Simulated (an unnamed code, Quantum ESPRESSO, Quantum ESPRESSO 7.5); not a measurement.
## honeycomb BeS, 1 layer in a field-effect set-up

Aim: where the induced charge goes and how the bands change when honeycomb BeS, 1 layer is doped by a gate.

Method: plane-wave DFT, LDA, GBRV ultrasoft pseudopotentials (geometry by the unnamed code with PAW datasets; geometry under PBE), in Quantum ESPRESSO 7.5.

## Step 1: Starting point

The cell holds 2 atoms: 1 S and 1 Be. Its edges and angles: a = 3.460 Å, b = 3.460 Å, c = 22.000 Å, α = 90.0°, β = 90.0°, γ = 120.0°. It derives from BeS. Vacuum lies along c.

Structure file:

```cif
data_structure
_symmetry_space_group_name_H-M 'P 1'
_symmetry_Int_Tables_number 1
_cell_length_a 3.4600
_cell_length_b 3.4600
_cell_length_c 22.0000
_cell_angle_alpha 90.000
_cell_angle_beta 90.000
_cell_angle_gamma 120.000
_cell_volume 228.09
loop_
_atom_site_label
_atom_site_type_symbol
_atom_site_fract_x
_atom_site_fract_y
_atom_site_fract_z
_atom_site_occupancy
S1 S 0.66667 0.33333 0.50000 1
Be2 Be 0.33333 0.66667 0.50000 1
```

This sheet is a model structure: its symmetry is held, and its stability is not tested here.

## Step 2: Relaxation with the unnamed code

The geometry comes first, from a plane-wave PAW code, so that the later runs on this slab share one structure.

input.yaml reads:

```yaml
crystal:
  lattice:
    - [3.46, 0.0, 0.0]
    - [-1.73, 2.9964478971, 0.0]
    - [0.0, 0.0, 22.0]
  atoms:
    - { symbol: S, position: [0.6666666667, 0.3333333333, 0.5] }
    - { symbol: Be, position: [0.3333333333, 0.6666666667, 0.5] }
kpoints:
  mp_grid: { grid: [12, 12, 1] }
hamiltonian:
  xc: pbe
scf:
  occupations: { method: fermi_dirac, width: 0.05 }
  convergence: { dr2_threshold: 1.0e-08 }
efield:
  axis: 3
  dipole_correction: true
  ramp_position: 0.97
  ramp_width: 0.04
relax:
  f_tol: 0.01
  cell: { fix: [c, alpha, beta] }
output:
  write_potential: true
  write_density: true
  volumetric_format: npy
```

Run with:

```bash
dft run input.yaml --threads 2 --pin off --max-ram 4096MiB --backend cpu --events-out ev --progress --plain --runs-dir out
```

Numbers of over 12 decimals in the logs are rounded to 6 here.

The program printed:

```text
Warning: relax.cell: scf.convergence.dr2_threshold = 1e-8 eV is looser than the 2e-10 eV advised for a relaxation that steers and ends on the stress (1e-10 eV for each atom of the cell: 2). What an SCF threshold leaves in a stress goes as its square root, and in the free energy as the threshold itself, and one threshold admits the most on a small cell: [figures from the program's tests cut] Set scf.convergence.dr2_threshold to 2e-10 eV or tighter. The threshold is an SCF's pass mark: one that does not reach it within its budget of iterations ends unconverged, or closes short of it on a stop that the run arms, and scf.convergence.dr2_threshold's page says what that costs each kind of run
Engine: dft, aarch64-unknown-linux-gnu
Pseudopotentials: kind: paw
Pseudopotential: S, paw, valence charge 6, recommended cutoff 420 eV (normal), S.paw
Pseudopotential: Be, paw, valence charge 2, recommended cutoff 420 eV (normal), Be.paw
Functional definition: PBE
  parameter kappa = 0.804
  parameter beta = 0.066725
  exchange = pbe_x(kappa = kappa, mu = beta*pi^2/3)
  correlation = pbe_c(beta = beta)
Crystal: 2 atoms, lattice volume = 228.090 Å³
Basis set: ecut = 420 eV, 4447 PW (Γ), exchange–correlation on 48×48×300 points (8 copies of the dense FFT grid, shifted against one another)
Bands: 8, of which v1, the nominal top of the filled ones, is band 4 counted from 1 (3 counted from 0)
Symmetry: 6 space group operations
k-points: 19 of 144 (time reversal used)
Non-local potential: S, projectors of the file, l = 0: 2, l = 1: 2, l = 2: 2
Non-local potential: Be, projectors of the file, l = 0: 2, l = 1: 2, l = 2: 1
PAW form: soft (Blöchl's): semilocal exchange-correlation on the pseudo side does not see the compensation charge
PAW one-centre angular grid: S, 110 points (default); XC on 64 Gauss nodes
PAW one-centre angular grid: Be, 110 points (default); XC on 64 Gauss nodes
Initial density: superposition of atomic densities (neutral atoms: chi_scale 0, normalization atom), corrected by the library's trained network
Initial wavefunctions: pseudopotential atomic-orbital guess
Functional: x = pbe(κ = 0.804, μ = 0.219515), c = pbe(β = 0.066725)
SCF iter   1: F=—  HF=-996.560971 eV  |F-HF|=—  |Δ(HF+E_count)|=         —  Δρ=8.25e-4  dr2=6.97e-3  ethr=1.77e-3  p=-0.000 e·Å  D=-9.40e-7 V/Å  ΔV_dip=0.00 eV  dr2_dipole=5.16e-11  V_vac-E_F(+/−)=3.72/3.72 eV  ⟨swp⟩=8.9  Hψ=1599  notcnv=0
efield: sawtooth ramp at fractional position 0.9700 (set: `efield.ramp_position`, or a place that a band, a saddle search or an elastic batch's reference lends), width 0.0400; the density the first Hamiltonian is built on has a dipole p = -0.000 e·Å; the dipole correction subtracts the counter field D = -9.40e-7 V/Å, which shifts the + side's vacuum level by +0.00 eV against the − side's; the planar-averaged density in the ramp window peaks in size at 6.0e-7 e/Å³
preconditioner: auto → none  [insulator: Δε(μ)=4.430 eV  Ē_g=11.206 eV  σ=0.050 eV  W_gap=1.00  n_scr=10 (ndim 8)  ℏωp=7.0 eV  f_vac=0.783  D(μ)=0.00/eV (n_scr^D=0)  ε∞_Penn≈1.4]
SCF iter   2: F=—  HF=-996.557381 eV  |F-HF|=—  |Δ(HF+E_count)|=   3.59e-3  Δρ=3.70e-4  dr2=8.34e-4  ethr=8.71e-5  p=0.000 e·Å  D=3.58e-6 V/Å  ΔV_dip=-0.00 eV  dr2_dipole=3.78e-12  V_vac-E_F(+/−)=4.00/4.00 eV  ⟨swp⟩=3.1  Hψ=443  notcnv=0
SCF iter   3: F=—  HF=-996.557011 eV  |F-HF|=—  |Δ(HF+E_count)|=   3.71e-4  Δρ=8.99e-5  dr2=4.01e-5  ethr=1.04e-5  p=0.000 e·Å  D=1.36e-6 V/Å  ΔV_dip=-0.00 eV  dr2_dipole=4.39e-11  V_vac-E_F(+/−)=4.15/4.15 eV  ⟨swp⟩=2.1  Hψ=240  notcnv=0
SCF iter   4: F=—  HF=-996.557044 eV  |F-HF|=—  |Δ(HF+E_count)|=   3.31e-5  Δρ=1.78e-5  dr2=6.97e-7  ethr=5.01e-7  p=-0.000 e·Å  D=-5.96e-6 V/Å  ΔV_dip=0.00 eV  dr2_dipole=2.87e-10  V_vac-E_F(+/−)=4.19/4.19 eV  ⟨swp⟩=2.7  Hψ=278  notcnv=0
SCF iter   5: F=—  HF=-996.557055 eV  |F-HF|=—  |Δ(HF+E_count)|=   1.16e-5  Δρ=3.55e-6  dr2=5.43e-8  ethr=8.71e-9  p=0.000 e·Å  D=1.51e-5 V/Å  ΔV_dip=-0.00 eV  dr2_dipole=1.83e-9  V_vac-E_F(+/−)=4.19/4.19 eV  ⟨swp⟩=2.2  Hψ=276  notcnv=0
SCF iter   6: F=—  HF=-996.557055 eV  |F-HF|=—  |Δ(HF+E_count)|=   6.11e-8  Δρ=1.25e-6  dr2=1.78e-8  ethr=1.25e-10  p=-0.000 e·Å  D=-1.66e-5 V/Å  ΔV_dip=0.00 eV  dr2_dipole=2.24e-9  V_vac-E_F(+/−)=4.19/4.19 eV  ⟨swp⟩=9.5  Hψ=830  notcnv=0
SCF iter   7: F=-996.557055 eV  HF=-996.557055 eV  |F-HF|=7.03e-9  |Δ(HF+E_count)|=   5.88e-9  Δρ=3.82e-7  dr2=2.69e-10  ethr=1.25e-10  p=0.000 e·Å  D=2.19e-7 V/Å  ΔV_dip=-0.00 eV  dr2_dipole=3.96e-13  V_vac-E_F(+/−)=4.19/4.19 eV  ⟨swp⟩=8.5  Hψ=749  notcnv=0
SCF 1 converged in 7 iterations: F = -996.557055 eV  dr2 = 2.69e-10
  greatest PAW one-centre occupation: 0.847 electrons in one spin orbital (limit 2), on the S atom at site 0 (counted from 0), in its partial waves of l = 0
relax step   1: F+E_penalty+E_count = -996.55705534 eV  Δ(F+E_penalty+E_count) = +0.000e0 eV  max|allowed force component| = 5.987e-7 eV/Å  Δτ_max = 0.0000 Å  P = -0.054 GPa  Ω = 228.090 Å³  fix = [c, alpha, beta]  reactions: c -0.000 GPa  (7 SCF iters, accepted)
Crystal: 2 atoms, lattice volume = 227.764 Å³
Initial density: handed on by an earlier stage of this run
Initial wavefunctions: those handed on with the density
iter 1 solved again at ethr=1.40e-7 eV; its pass at ethr=3.10e-3 eV (dr2=1.12e-5 eV) is discarded
SCF iter   1: F=—  HF=-996.557193 eV  |F-HF|=—  |Δ(HF+E_count)|=         —  Δρ=5.90e-5  dr2=1.22e-5  ethr=1.40e-7  p=0.000 e·Å  D=2.19e-7 V/Å  ΔV_dip=-0.00 eV  dr2_dipole=4.32e-13  V_vac-E_F(+/−)=4.20/4.20 eV  ⟨swp⟩=2.4  Hψ=1438  notcnv=0
efield: sawtooth ramp at fractional position 0.9700 (set: `efield.ramp_position`, or a place that a band, a saddle search or an elastic batch's reference lends), width 0.0400; the density the first Hamiltonian is built on has a dipole p = 0.000 e·Å; the dipole correction subtracts the counter field D = 2.19e-7 V/Å, which shifts the + side's vacuum level by -0.00 eV against the − side's; the planar-averaged density in the ramp window peaks in size at 4.3e-8 e/Å³
preconditioner: auto → none  [insulator: Δε(μ)=4.475 eV  Ē_g=11.352 eV  σ=0.050 eV  W_gap=1.00  n_scr=10 (ndim 8)  ℏωp=7.0 eV  f_vac=0.777  D(μ)=0.00/eV (n_scr^D=0)  ε∞_Penn≈1.4]
SCF iter   2: F=—  HF=-996.557179 eV  |F-HF|=—  |Δ(HF+E_count)|=   1.43e-5  Δρ=1.88e-5  dr2=1.17e-6  ethr=1.40e-7  p=-0.000 e·Å  D=-1.96e-7 V/Å  ΔV_dip=0.00 eV  dr2_dipole=2.96e-13  V_vac-E_F(+/−)=4.20/4.20 eV  ⟨swp⟩=2.1  Hψ=229  notcnv=0
SCF iter   3: F=—  HF=-996.557186 eV  |F-HF|=—  |Δ(HF+E_count)|=   7.28e-6  Δρ=2.26e-6  dr2=8.00e-9  ethr=1.25e-10  p=0.000 e·Å  D=4.51e-7 V/Å  ΔV_dip=-0.00 eV  dr2_dipole=1.85e-12  V_vac-E_F(+/−)=4.19/4.19 eV  ⟨swp⟩=8.1  Hψ=964  notcnv=0
SCF iter   4: F=-996.557186 eV  HF=-996.557186 eV  |F-HF|=1.13e-9  |Δ(HF+E_count)|=   5.03e-9  Δρ=7.11e-7  dr2=1.89e-9  ethr=1.00e-10  p=-0.000 e·Å  D=-1.28e-6 V/Å  ΔV_dip=0.00 eV  dr2_dipole=1.29e-11  V_vac-E_F(+/−)=4.19/4.19 eV  ⟨swp⟩=6.2  Hψ=824  notcnv=0
SCF 2 converged in 4 iterations: F = -996.557186 eV  dr2 = 1.89e-9
relax step   2: F+E_penalty+E_count = -996.55718586 eV  Δ(F+E_penalty+E_count) = -1.305e-4 eV  max|allowed force component| = 3.682e-6 eV/Å  Δτ_max = 0.0000 Å  P = -0.030 GPa  Ω = 227.764 Å³  energy of the carried Pulay correction = +2.745e-6 eV  fix = [c, alpha, beta]  reactions: c +0.000 GPa  (4 SCF iters, accepted)
Initial wavefunctions: pseudopotential atomic-orbital guess (no wavefunctions were taken with the density)
iter 1 solved again at ethr=8.86e-6 eV; its pass at ethr=3.10e-3 eV (dr2=7.09e-4 eV) is discarded
SCF iter   1: F=—  HF=-996.557187 eV  |F-HF|=—  |Δ(HF+E_count)|=         —  Δρ=1.46e-6  dr2=5.00e-9  ethr=8.86e-6  p=-0.000 e·Å  D=-1.28e-6 V/Å  ΔV_dip=0.00 eV  dr2_dipole=1.18e-11  V_vac-E_F(+/−)=4.19/4.19 eV  ⟨swp⟩=2.8  Hψ=2053  notcnv=0
efield: sawtooth ramp at fractional position 0.9700 (set: `efield.ramp_position`, or a place that a band, a saddle search or an elastic batch's reference lends), width 0.0400; the density the first Hamiltonian is built on has a dipole p = -0.000 e·Å; the dipole correction subtracts the counter field D = -1.28e-6 V/Å, which shifts the + side's vacuum level by +0.00 eV against the − side's; the planar-averaged density in the ramp window peaks in size at 4.3e-8 e/Å³
eigensolver tolerance schedule: the retry pair's looser diagonalisation over-reported the residual by 141756.72 of it (diagonalisation noise at an unbounded share of the residual, at the tolerance the schedule requests for it); recorded, not acted on — ethr = c·dr2/N_el stays at c = 1.0e-1
preconditioner: auto → none  [insulator: Δε(μ)=4.476 eV  Ē_g=11.351 eV  σ=0.050 eV  W_gap=1.00  n_scr=10 (ndim 8)  ℏωp=7.0 eV  f_vac=0.777  D(μ)=0.00/eV (n_scr^D=0)  ε∞_Penn≈1.4]
SCF iter   2: F=—  HF=-996.557183 eV  |F-HF|=—  |Δ(HF+E_count)|=   3.66e-6  Δρ=7.23e-7  dr2=1.00e-9  ethr=6.25e-11  p=0.000 e·Å  D=8.91e-7 V/Å  ΔV_dip=-0.00 eV  dr2_dipole=7.13e-12  V_vac-E_F(+/−)=4.19/4.19 eV  ⟨swp⟩=14.0  Hψ=1371  notcnv=0
SCF iter   3: F=-996.557183 eV  HF=-996.557183 eV  |F-HF|=4.43e-11  |Δ(HF+E_count)|=  1.45e-10  Δρ=4.00e-7  dr2=2.01e-10  ethr=1.25e-11  p=-0.000 e·Å  D=-2.27e-7 V/Å  ΔV_dip=0.00 eV  dr2_dipole=2.95e-13  V_vac-E_F(+/−)=4.19/4.19 eV  ⟨swp⟩=5.0  Hψ=754  notcnv=0
SCF 3 converged in 3 iterations: F = -996.557183 eV  dr2 = 2.01e-10
relax step   3: F+E_penalty+E_count = -996.55718298 eV  Δ(F+E_penalty+E_count) = +2.886e-6 eV  max|allowed force component| = 7.598e-7 eV/Å  Δτ_max = 0.0000 Å  P = -0.030 GPa  Ω = 227.764 Å³  fix = [c, alpha, beta]  reactions: c -0.000 GPa  stress off target by 4.53e-2 GPa on what of the cell is left free  SCF on the basis re-selected at this cell (its energy is not comparable with the rows above)  (3 SCF iters)
basis re-selected at this cell: Δ(F+E_penalty+E_count) = +2.886e-6 eV, ΔP = -0.000 GPa vs the last step (what re-selecting the basis moved, of the pressure what is left beyond the Pulay correction that the steps carried, after the strain that the cell walked since its last selection, with what the two solves' SCF thresholds leave and, on support functions, any second-order correction that the steps lacked; it is no m [...]
SCF converged after 3 iterations
Free energy (F): -996.557183 eV
Harris-Foulkes:  -996.557183 eV  (|F-HF|=4.43e-11)
Internal energy: -996.557183 eV  (E = F + TS)
E sigma→0 (E₀):  -996.557183 eV
Fermi energy:    -2.783612 eV
Dipole field:    D = 0.000000 V/Å  (p = 0.000001 e·Å, saw-weighted, corrected)
Work function:   Φ+ = 4.1945 eV   Φ− = 4.1945 eV
Levels:          The Fermi level and band energies are counted from a zero that moves with the ramp; work functions are not
--- Per-component energies (eV) ---
  E_band       = -75.323711
  E_kinetic    = 126.728761
  E_local      = -1833.476007  (includes V_loc(G=0)·N_el)
  E_nonlocal   = 33.004627
  E_hartree    = 856.137710
  E_xc         = -116.303719
  E_vxc        = -107.376692  (∫ρ·V_xc dr)
  E_paw        = -660.011955  (= ΣΔE_a)
  E_vpaw       = -6.479781  (= ΣTr[D̂ρ^β])
  E_aug_tail   = 0.000001  (compensation charges beyond the density's cutoff)
  E_efield     = 0.000000  (sawtooth field / dipole correction)
  E_vefield    = -0.000001  (∫n·V_field dr)
  E_ewald      = 597.363399
  E_smearing   = -0.000000  (= −TS)
  E_closure    = 0.000000  (closes the sum)
  Σ components = -996.557183   (vs F -996.557183, Δ=0.00e0)
--- Forces (eV/Å), atoms counted from 1 ---
  atom   1  S      0.00000000    -0.00000000    -0.00000131
  atom   2  Be     0.00000000    -0.00000000     0.00000021
  max |Σ_I F_I| component: 1.11e-6 eV/Å
--- Stress (GPa, compression-positive) ---
       -0.045348       0.000000      -0.000000
        0.000000      -0.045348       0.000000
       -0.000000       0.000000      -0.000000
  P = ⅓ Tr σ = -0.0302 GPa (-0.302 kbar)
--- Band table (eV; the first three rows and the last of 19) ---
  k-point 0: bands = ["-17.1646", "-7.0571", "-5.5712", "-5.5712", "-0.0301", "1.1636", "1.4703", "1.5491"]
  k-point 1: bands = ["-17.1096", "-6.9751", "-5.9286", "-5.6985", "0.1322", "1.2603", "1.3854", "1.6492"]
  k-point 2: bands = ["-16.9519", "-6.7773", "-6.7355", "-6.0102", "0.4653", "1.2875", "1.5031", "2.0085"]
  k-point 18: bands = ["-15.9805", "-8.8330", "-8.6938", "-5.0125", "-0.4050", "3.0696", "4.3889", "4.6732"]
--- Relaxed structure (2 steps of the walk, 2 accepted, 1 SCFs on fresh bases) ---
  F+E_penalty+E_count = -996.55718298 eV   max|allowed force component| = 7.598e-7 eV/Å   (the final SCF, on the basis selected at the relaxed cell)
  cell:  # Å, volume = 227.7642 Å³
    - [3.457531, 0.0, 0]
    - [-1.728766, 2.994310, 0]
    - [0, 0, 22.0]
  atoms:
    - { symbol: S, position: [0.666667, 0.333333, 0.500000] }
    - { symbol: Be, position: [0.333333, 0.666667, 0.500000] }
```

The job ended after 5.2 s (2 threads of Arm Neoverse V2, shared host; peak memory 0.39 GiB; 9.7 s of CPU time).

Little changed from the start: no atom moved by 0.005 Å and no cell edge by 0.1 %.

Read from the output:

| Property | Result |
| --- | --- |
| free energy | -996.5572 eV |
| Fermi energy | -2.784 eV |
| gap by band count | 4.476 eV |
| symmetry operations | 6 |
| dipole along the normal | 5.77e-7 e·Å |
| vacuum level at the upper face over a Fermi level inside the gap | 4.194 eV |
| vacuum level at the lower face over a Fermi level inside the gap | 4.194 eV |

(Continued in part 2 of 8.)

[Logs are printed without paths, hosts, clocks, repeated set-up lines and the standing remarks that a program may print on its own settings, such as how far it seeks lower states.]

[Hosts, paths, dates, database ids (printed as entryN), source tags and the programs' standing remarks are cut or masked in the printed files.]

[Maps of the electrostatic potential energy from the unnamed code leave out the sawtooth potential of an applied field or a dipole correction, so their vacuum need not be flat; planar profiles and work functions include it.]
